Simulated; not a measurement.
# Te2W monolayer (1T): modes against biaxial strain in the plane of the sheet

Aim: how do the optical modes of Te2W monolayer (1T) shift and split under this strain?

Method: DFT LDA, scalar-relativistic, plane waves, PAW; PAW set soft_1.

**1. Set-up**

The cell holds 3 atoms: 1 W and 2 Te. Cell: a = 3.530 Å, b = 3.530 Å, c = 30.424 Å, α = 90.0°, β = 90.0°, γ = 120.0°. Vacuum lies along c. The height across the vacuum is the one that the program set for its solve, not the one typed.

Structure file:

```cif
data_structure
_symmetry_space_group_name_H-M 'P 1'
_symmetry_Int_Tables_number 1
_cell_length_a 3.5300
_cell_length_b 3.5300
_cell_length_c 30.4240
_cell_angle_alpha 90.000
_cell_angle_beta 90.000
_cell_angle_gamma 120.000
_cell_volume 328.32
loop_
_atom_site_label
_atom_site_type_symbol
_atom_site_fract_x
_atom_site_fract_y
_atom_site_fract_z
_atom_site_occupancy
W1 W 0.00000 0.00000 0.32869 1
Te2 Te 0.33333 0.66667 0.38312 1
Te3 Te 0.66667 0.33333 0.27426 1
```

**2. A rough relaxation first**

The start is far from rest, so a relaxation with loose tolerances brings it close first. The program lengthens the typed cell of 20.0 Å along the normal to 30.4 Å, as its cut-off of the electrostatics needs, and moves no atom.

File input.yaml:

```yaml
crystal:
  lattice:
    - [3.53, 0.0, 0.0]
    - [-1.765, 3.05707, 0.0]
    - [0.0, 0.0, 20.0]
  atoms:
    - { symbol: W, position: [0.0, 0.0, 0.5] }
    - { symbol: Te, position: [0.333333, 0.666667, 0.5828] }
    - { symbol: Te, position: [0.666667, 0.333333, 0.4172] }
  periodic: [true, true, false]
kpoints:
  mp_grid: { grid: [6, 6, 1] }
hamiltonian:
  xc: lda
  pseudopotentials: { kind: paw, paw: { folder: soft_1 }, xc_functional: pbe }
scf:
  occupations: { method: gaussian, width: 0.1 }
output:
  forces: true
  stress: true
  eigenvalues: true
relax:
  adjacent_minimum: "off"
  f_tol: 0.05
  max_steps: 80
  cell: { stress_2d_tol: 0.02 }
```

The run is started by

```
> dft run input.yaml --threads 4 --pin off --max-ram 16384MiB --backend cpu --events-out ev --progress --plain --runs-dir out
```

Numbers of over 12 decimals in the logs are rounded to 6 here.

The log of the run:

```text
[...]
F+E_penalty+E_count = -23784.82160765 eV   max|allowed force component| = 8.976e-4 eV/Å   (the final SCF, on the basis selected at the relaxed cell)
  cell:  # Å, volume = 307.5658 Å³
    - [3.416611, 0.0, 0]
    - [-1.708305, 2.958872, 0]
    - [0, 0, 30.424]
  atoms:
    - { symbol: W, position: [0, 0, 0.328688] }
    - { symbol: Te, position: [0.333333, 0.666667, 0.389699] }
    - { symbol: Te, position: [0.666667, 0.333333, 0.267677] }
[key lines of the parts left out:]
SCF converged after 7 iterations
Free energy (F): -23784.821608 eV
Fermi energy:    -4.097239 eV
P = ½ c Tr σ = -0.0132 N/m
```

Run time: 7.3 s. Hardware: 4 threads of Arm Neoverse V2, shared host; peak memory 0.56 GiB; 26 s of CPU time.

Step by step:

```
step  energy less that of the first step (eV)  largest force component (eV/Å)  volume (Å³)
   1                                   0.0000                          2.0110       328.32
   2                                  -0.2289                          0.6631       329.89
   3                                  -0.3343                          0.1841       311.19
   4                                  -0.3393                          0.0223       306.95
   5                                  -0.3393                          0.0006       307.57
  6*                                  -0.3378                          0.0009       307.57
```

Relaxation steps marked * repeat the geometry before them on a plane-wave basis chosen anew for their cell, so energy and pressure can jump there.

Forces are held to the 12 operations that the run works with; a distortion that breaks them can't arise in this run.

```
cell as run  before  after  change
      a (Å)   3.530  3.417  -3.2 %
      b (Å)   3.530  3.417  -3.2 %
```

The atoms that moved most (Å, along periodic axes as changes of fractional coordinates times the final cell, across vacuum about the mean position):

```
atom     dx     dy      dz  length
 Te3  0.000  0.000  -0.200   0.200
 Te2  0.000  0.000   0.200   0.200
```

Final coordinates:

```
W Te
1.0
     3.41661    0.00000    0.00000
    -1.70831    2.95887    0.00000
     0.00000    0.00000   30.42400
W Te
1 2
Cartesian
  0.0000 0.0000 10.0000
  0.0000 1.9726 11.8562
  1.7083 0.9863 8.1438
```

This step gave:

* gap on the k-mesh: 0 eV
* area per atom: 3.37 Å²

The relaxation ends with a largest force component of 9.0e-4 eV/Å.

**3. Relaxation**

The cell and atoms are relaxed, since residual forces and stress would shift the frequencies.

File input.yaml:

```yaml
crystal:
  lattice:
    - [3.4166109534, 0.0, 0.0]
    - [-1.7083054767, 2.9588718805, 0.0]
    - [0.0, 0.0, 30.424]
  atoms:
    - { symbol: W, position: [0.0, 0.0, 0.328687878] }
    - { symbol: Te, position: [0.3333333333, 0.6666666667, 0.3896989849] }
    - { symbol: Te, position: [0.6666666667, 0.3333333333, 0.2676767711] }
  periodic: [true, true, false]
kpoints:
  mp_grid: { grid: [15, 15, 1] }
hamiltonian:
  xc: lda
  pseudopotentials: { kind: paw, paw: { folder: soft_1 }, xc_functional: pbe }
scf:
  occupations: { method: gaussian, width: 0.1 }
output:
  forces: true
  stress: true
  eigenvalues: true
  write_density: true
  write_potential: true
  elf: true
  volumetric_format: npy
relax:
  adjacent_minimum: "off"
  f_tol: 0.005
  max_steps: 80
  cell: { stress_2d_tol: 0.02 }
```

The log of the run:

```text
[...]
Crystal: 3 atoms, lattice volume = 307.566 Å³
Basis set: ecut = 420 eV, 5981 PW (Γ)
Bands: 28, of which v1, the nominal top of the filled ones, is band 23 counted from 1 (22 counted from 0)
Symmetry: 12 space group operations
[...]
k-points: 27 of 225
[...]
SCF iter   1: F=—  HF=-23785.402847 eV  |F-HF|=—  |Δ(HF+E_count)|=         —  Δρ=1.50e-2  dr2=3.61e0  ethr=3.10e-3  ⟨swp⟩=16.9  Hψ=6096  notcnv=0
[...]
SCF iter   8: F=-23784.811543 eV  HF=-23784.811543 eV  |F-HF|=3.85e-9  |Δ(HF+E_count)|=   7.26e-8  Δρ=1.96e-6  dr2=1.18e-8  ethr=2.17e-10  ⟨swp⟩=23.3  Hψ=9529  notcnv=0
SCF 1 converged in 8 iterations: F = -23784.811543 eV  dr2 = 1.18e-8
[...]
relax step   1: F+E_penalty+E_count = -23784.81154330 eV  Δ(F+E_penalty+E_count) = +0.000e0 eV  max|allowed force component| = 6.938e-4 eV/Å  Δτ_max = 0.0000 Å  P = -0.061 N/m  Ω = 307.566 Å³  fix = [c, alpha, beta]  reactions: c -0.000 N/m  (8 SCF iters, dr2 threshold 1.00e-7 eV, accepted)
Crystal: 3 atoms, lattice volume = 307.126 Å³
[...]
SCF iter   6: F=-23784.811600 eV  HF=-23784.811600 eV  |F-HF|=8.37e-11  |Δ(HF+E_count)|=  6.91e-11  Δρ=7.55e-8  dr2=3.18e-11  ethr=2.57e-12  ⟨swp⟩=9.8  Hψ=5532  notcnv=0
SCF 2 converged in 6 iterations: F = -23784.811600 eV  dr2 = 3.18e-11
relax step   2: F+E_penalty+E_count = -23784.81159977 eV  Δ(F+E_penalty+E_count) = -5.647e-5 eV  max|allowed force component| = 1.619e-3 eV/Å  Δτ_max = 0.0010 Å  P = +0.018 N/m  Ω = 307.126 Å³  energy of the carried Pulay correction = +3.620e-5 eV  fix = [c, alpha, beta]  reactions: c +0.000 N/m  (6 SCF iters, dr2 threshold 4.97e-9 eV, accepted)
[...]
SCF iter   1: F=—  HF=-23784.811575 eV  |F-HF|=—  |Δ(HF+E_count)|=         —  Δρ=1.11e-6  dr2=1.44e-9  ethr=8.13e-8  ⟨swp⟩=6.9  Hψ=9502  notcnv=0
eigensolver tolerance schedule: the retry pair's looser diagonalisation over-reported the residual by 25884.99 of it (diagonalisation noise at 2.11 of the residual, at the tolerance the schedule requests for it); recorded, not acted on — ethr = c·dr2/N_el stays at c = 1.0e-1
SCF iter   2: F=—  HF=-23784.811566 eV  |F-HF|=—  |Δ(HF+E_count)|=   9.73e-6  Δρ=8.40e-7  dr2=3.05e-9  ethr=3.14e-12  ⟨swp⟩=7.0  Hψ=3250  notcnv=0
[...]
SCF iter   7: F=-23784.811566 eV  HF=-23784.811566 eV  |F-HF|=4.37e-11  |Δ(HF+E_count)|=  1.82e-11  Δρ=4.91e-9  dr2=2.78e-13  ethr=1.00e-12  ⟨swp⟩=7.0  Hψ=3317  notcnv=0
SCF 3 converged in 7 iterations: F = -23784.811566 eV  dr2 = 2.78e-13
relax step   3: F+E_penalty+E_count = -23784.81156574 eV  Δ(F+E_penalty+E_count) = +3.403e-5 eV  max|allowed force component| = 1.631e-3 eV/Å  Δτ_max = 0.0000 Å  P = +0.018 N/m  Ω = 307.126 Å³  fix = [c, alpha, beta]  reactions: c +0.000 N/m  stress off target by 1.84e-2 N/m on what of the cell is left free  SCF on the basis re-selected at this cell (its energy is not comparable with the rows above)  (7 SCF iters)
[...]
WARN: The output density's exchange-correlation potential varies sharply where the density is thin. Do not read a vacuum level from v_tot or v_xc, or from such a field of the output density. On a cell that repeats whose density bears no net charge and no dipole along the vacuum's axis use v_es (v_loc + v_h of the components); under efield.dipole_correction with no amplitude use v_es + v_field, which holds any externa [...]
SCF converged after 7 iterations
Free energy (F): -23784.811566 eV
[...]
Internal energy: -23784.809081 eV  (E = F + TS)
E sigma→0 (E₀):  -23784.810323 eV
Entropy (-TS):   -0.002485 eV (-0.828 meV/atom)
Fermi energy:    -4.253216 eV
[...]
--- Forces (eV/Å), atoms counted from 1 ---
  atom   1  W      0.00000000     0.00000000     0.00000000
  atom   2  Te     0.00000000     0.00000000     0.00163070
  atom   3  Te    -0.00000000     0.00000000    -0.00163070
  max |Σ_I F_I| component: 0.00e0 eV/Å
--- 2D stress c σ (N/m, compression-positive) ---
        0.018374       0.000000       0.000000
        0.000000       0.018374       0.000000
        0.000000       0.000000       0.000000
  P = ½ c Tr σ = 0.0184 N/m
--- Band table (eV; the first three rows and the last of 27) ---
  k-point 0: bands = [... 19 lower, -6.8537, -5.8462, -4.8999, -4.8999, -2.6950, -2.6950, -0.9052 (-0.9062°), -0.5682, ... 1 higher]
  k-point 1: bands = [... 19 lower, -6.7289, -5.8468, -5.0634, -5.0147, -3.0148, -2.6449, -0.7867 (-0.7877°), -0.7612, ... 1 higher]
  k-point 2: bands = [... 19 lower, -6.6562, -6.0059, -5.4701, -5.2559, -3.4980, -2.5947, -1.6070 (-1.6070°), -0.5859, ... 1 higher]
  k-point 26: bands = [... 19 lower, -8.4155, -7.6475, -7.6475, -4.0497, -4.0497, -3.4514, -1.3546, -1.3546, ... 1 higher]
  ° read free of the cell's end (the report's vacuum.weakly_bound_levels)
--- Relaxed structure (2 steps of the walk, 2 accepted, 1 SCFs on fresh bases) ---
[...]
cell:  # Å, volume = 307.1264 Å³
    - [3.414170, 0.0, 0]
    - [-1.707085, 2.956758, 0]
    - [0, 0, 30.424]
  atoms:
    - { symbol: W, position: [0, 0, 0.328688] }
    - { symbol: Te, position: [0.333333, 0.666667, 0.389732] }
    - { symbol: Te, position: [0.666667, 0.333333, 0.267644] }
```

Wall time 13 s (4 threads); peak memory 0.68 GiB.

Little changed from the start: no atom moved by 0.005 Å and no cell edge by 0.1 %.

Numbers from this step:

```
area per atom : 3.365 Å²
```

Electrostatic potential energy in the ac plane at fractional y = 0.333, with atoms of Te within 0.2 Å of it. With pseudopotentials it is smooth inside the atoms' cores, unlike the true potential.

Values in eV, 24 rows by 14 columns, each cell a mean:
```
  0   0   0   0   0   0   0   0   0   0   0   0   0   0
  0   0   0   0   0   0   0   0   0   0   0   0   0   0
  0   0   0   0   0   0   0   0   0   0   0   0   0   0
  0   0   0   0   0   0   0   0   0   0   0   0   0   0
  0   0   0   0   0   0   0   0   0   0   0   0   0   0
  0   0   0   0   0   0   0   0   0   0   0   0   0   0
  0   0   0   0   0   0   0   0   0   0   0   0   0   0
  0   0   0   0   0   0   0   0   0   0   0   0   0   0
  0   0   0   0   0   0   0   0   0   0   0   0   0   0
  0   0   0   0   0   0   0   0   0   0   0   0   0   0
  0   0   0   0   0   0   0   0   0   0   0   0   0   0
  0   0   0   0   0   0   0   0   0   0   0   0   0   0
  0   0   0   0   0   0   0   0   0   0   0   0   0   0
 -2  -2  -3  -3  -2  -2  -1  -1  -1  -1  -1  -1  -1  -2
-11 -14 -16 -16 -12  -8  -5  -3  -2  -2  -2  -3  -4  -7
 -9 -12 -13 -13 -10  -7  -5  -3  -2  -1  -2  -2  -4  -6
 -9 -11 -12 -11 -10  -8  -8  -9 -10 -10 -10 -10  -9  -8
 -9  -5  -3  -4  -7 -14 -19 -18 -11  -6  -8 -15 -19 -18
 -2  -1  -1  -1  -2  -3  -5  -8  -9  -9  -9  -8  -6  -4
  0   0   0   0   0   0   0   0   0   0   0   0   0   0
  0   0   0   0   0   0   0   0   0   0   0   0   0   0
  0   0   0   0   0   0   0   0   0   0   0   0   0   0
  0   0   0   0   0   0   0   0   0   0   0   0   0   0
  0   0   0   0   0   0   0   0   0   0   0   0   0   0
```
Columns run along a (3.4 Å; values clipped at the 3rd and 97th percentile), rows up along c (30.4 Å). Atoms in or near the plane, at fractional coordinates: Te at (0.67, 0.27).

Valence density in the ac plane at fractional y = 0.333, with atoms of Te within 0.2 Å of it. It is the smooth field of the valence electrons, not physical close to the nuclei.

Ten steps, logarithmic in the rise over the least value, from '0' (0 e/Å³) to '9' (11 e/Å³), each cell a mean:
```
00000000000000
00000000000000
00000000000000
00000000000000
00000000000000
00000000000000
00000000000000
00000000000000
00000000000000
00000000000000
00000000000000
00000000000000
00000000000000
11111100000000
33333221111122
33333221111122
33333333343333
32122347999864
10001122333321
00000000000000
00000000000000
00000000000000
00000000000000
00000000000000
```
Columns run along a (3.4 Å), rows up along c (30.4 Å). Atoms in or near the plane, at fractional coordinates: Te at (0.67, 0.27).

ELF in the ac plane at fractional y = 0.333, with atoms of Te within 0.2 Å of it. It is the smooth field of the valence electrons, not physical close to the nuclei.

Ten even steps from '0' (0.00) to '9' (0.73), each cell a mean:
```
00000000000000
00000000000000
00000000000000
00000000000000
00000000000000
00000000000000
00000000000000
00000000000000
00000000000000
00000000000000
00000000000000
00000000000000
00000000000000
67776531000124
77777763101246
44444443212234
43334455555555
75346763111256
52114799999998
00000123444321
00000000000000
00000000000000
00000000000000
00000000000000
```
Columns run along a (3.4 Å), rows up along c (30.4 Å). Atoms in or near the plane, at fractional coordinates: Te at (0.67, 0.27).

**4. Tight relaxation**

Phonons need small forces and stress, so the relaxation is finished with tight tolerances on 15×15×1 k points.

input.yaml, the sections that differ from step 3:

```yaml
crystal:
  lattice:
    - [3.4141695507, 0.0, 0.0]
    - [-1.7070847753, 2.9567575637, 0.0]
    - [0.0, 0.0, 30.424]
  atoms:
    - { symbol: W, position: [0.0, 0.0, 0.328687878] }
    - { symbol: Te, position: [0.3333333333, 0.6666666667, 0.3897318627] }
    - { symbol: Te, position: [0.6666666667, 0.3333333333, 0.2676438933] }
  periodic: [true, true, false]
scf:
  occupations: { method: methfessel_paxton, width: 0.2 }
relax:
  adjacent_minimum: "off"
  f_tol: 0.001
  max_steps: 60
  cell: { stress_2d_tol: 0.002 }
# kpoints, hamiltonian, output: as in step 3
```

The log of the run:

```text
[...]
Crystal: 3 atoms, lattice volume = 307.126 Å³
Basis set: ecut = 420 eV, 5981 PW (Γ)
Bands: 28, of which v1, the nominal top of the filled ones, is band 23 counted from 1 (22 counted from 0)
Symmetry: 12 space group operations
[...]
k-points: 27 of 225
[...]
° read free of the cell's end (the report's vacuum.weakly_bound_levels)
--- Relaxed structure (3 steps of the walk, 3 accepted, 1 SCFs on fresh bases) ---
[...]
cell:  # Å, volume = 307.1653 Å³
    - [3.414386, -2.8869243390118083e-11, 0]
    - [-1.707193, 2.956945, 0]
    - [0, 0, 30.424]
  atoms:
    - { symbol: W, position: [0, 0, 0.328687878] }
    - { symbol: Te, position: [0.333333, 0.666667, 0.389729] }
    - { symbol: Te, position: [0.666667, 0.333333, 0.267647] }
[key lines of the parts left out:]
SCF converged after 8 iterations
Free energy (F): -23784.808285 eV
Fermi energy:    -4.238896 eV
P = ½ c Tr σ = 0.0001 N/m
```

It took 17 s on 4 threads; peak memory 0.68 GiB.

Little changed from the start: no atom moved by 0.005 Å and no cell edge by 0.1 %.

ELF in the ac plane at fractional y = 0.000, with atoms of W within 0.2 Å of it. It is the smooth field of the valence electrons, not physical close to the nuclei.

Ten even steps from '_' (0.00) to '@' (0.61), each cell a mean:
```
____________________________
____________________________
____________________________
____________________________
____________________________
____________________________
____________________________
____________________________
____________________________
____________________________
____________________________
____________________________
____________......__________
____..::++##@@@@@@##==::..__
::--++##%%%%%%%%%%@@%%**==--
**####**++**######**++**####
**##%%**++++####**++++##%%##
::--++##%%%%%%%%%%%%%%##==--
____..--**%%@@@@@@%%++::..__
____________......__________
____________________________
____________________________
____________________________
____________________________
```
Columns run along a (3.4 Å), rows up along c (30.4 Å). Atoms in or near the plane, at fractional coordinates: W at (0.00, 0.33).

Electrostatic potential energy in the ac plane at fractional y = 0.000, with atoms of W within 0.2 Å of it. With pseudopotentials it is smooth inside the atoms' cores, unlike the true potential.

Values in eV, 24 rows by 14 columns, each cell a mean:
```
  0   0   0   0   0   0   0   0   0   0   0   0   0   0
  0   0   0   0   0   0   0   0   0   0   0   0   0   0
  0   0   0   0   0   0   0   0   0   0   0   0   0   0
  0   0   0   0   0   0   0   0   0   0   0   0   0   0
  0   0   0   0   0   0   0   0   0   0   0   0   0   0
  0   0   0   0   0   0   0   0   0   0   0   0   0   0
  0   0   0   0   0   0   0   0   0   0   0   0   0   0
  0   0   0   0   0   0   0   0   0   0   0   0   0   0
  0   0   0   0   0   0   0   0   0   0   0   0   0   0
  0   0   0   0   0   0   0   0   0   0   0   0   0   0
  0   0   0   0   0   0   0   0   0   0   0   0   0   0
  0   0   0   0   0   0   0   0   0   0   0   0   0   0
  0   0   0   0   0   0   0   0   0   0   0   0   0   0
 -1  -1  -1  -1  -2  -2  -3  -3  -2  -2  -2  -1  -1  -1
 -3  -3  -4  -5  -8 -12 -16 -17 -15 -11  -7  -5  -3  -3
-20 -19 -18 -16 -11  -7  -6  -5  -6  -8 -13 -17 -18 -19
-20 -20 -19 -17 -12  -7  -5  -5  -6  -8 -14 -18 -19 -20
 -3  -3  -4  -5  -8 -12 -16 -18 -15 -11  -7  -5  -4  -3
 -1  -1  -1  -1  -2  -3  -3  -3  -3  -3  -2  -1  -1  -1
  0   0   0   0   0   0   0   0   0   0   0   0   0   0
  0   0   0   0   0   0   0   0   0   0   0   0   0   0
  0   0   0   0   0   0   0   0   0   0   0   0   0   0
  0   0   0   0   0   0   0   0   0   0   0   0   0   0
  0   0   0   0   0   0   0   0   0   0   0   0   0   0
```
Columns run along a (3.4 Å; values clipped at the 3rd and 97th percentile), rows up along c (30.4 Å). Atoms in or near the plane, at fractional coordinates: W at (0.00, 0.33).

Valence density in the ac plane at fractional y = 0.000, with atoms of W within 0.2 Å of it. It is the smooth field of the valence electrons, not physical close to the nuclei.

Ten steps, logarithmic in the rise over the least value, from '_' (0.0 e/Å³) to '@' (3.3 e/Å³), each cell a mean:
```
____________________________
____________________________
____________________________
____________________________
____________________________
____________________________
____________________________
____________________________
____________________________
____________________________
____________________________
____________________________
____________________________
........::::----::::::......
----====++++++++++++====----
@@@@%%##++++======++**##@@@@
@@@@@@##++++======++**%%@@@@
----====++++++**++++++====--
......::::--------::::::....
____________________________
____________________________
____________________________
____________________________
____________________________
```
Columns run along a (3.4 Å), rows up along c (30.4 Å). Atoms in or near the plane, at fractional coordinates: W at (0.00, 0.33).

The largest force component left is 0.27 meV/Å, within the tolerances set.

(Continued in part 2 of 3.)

[Logs are printed without paths, hosts, clocks, repeated set-up lines and the standing remarks that a program may print on its own settings, such as how far it seeks lower states.]

[Hosts, paths, dates, database ids (printed as entryN), source tags and the programs' standing remarks are cut or masked in the printed files.]
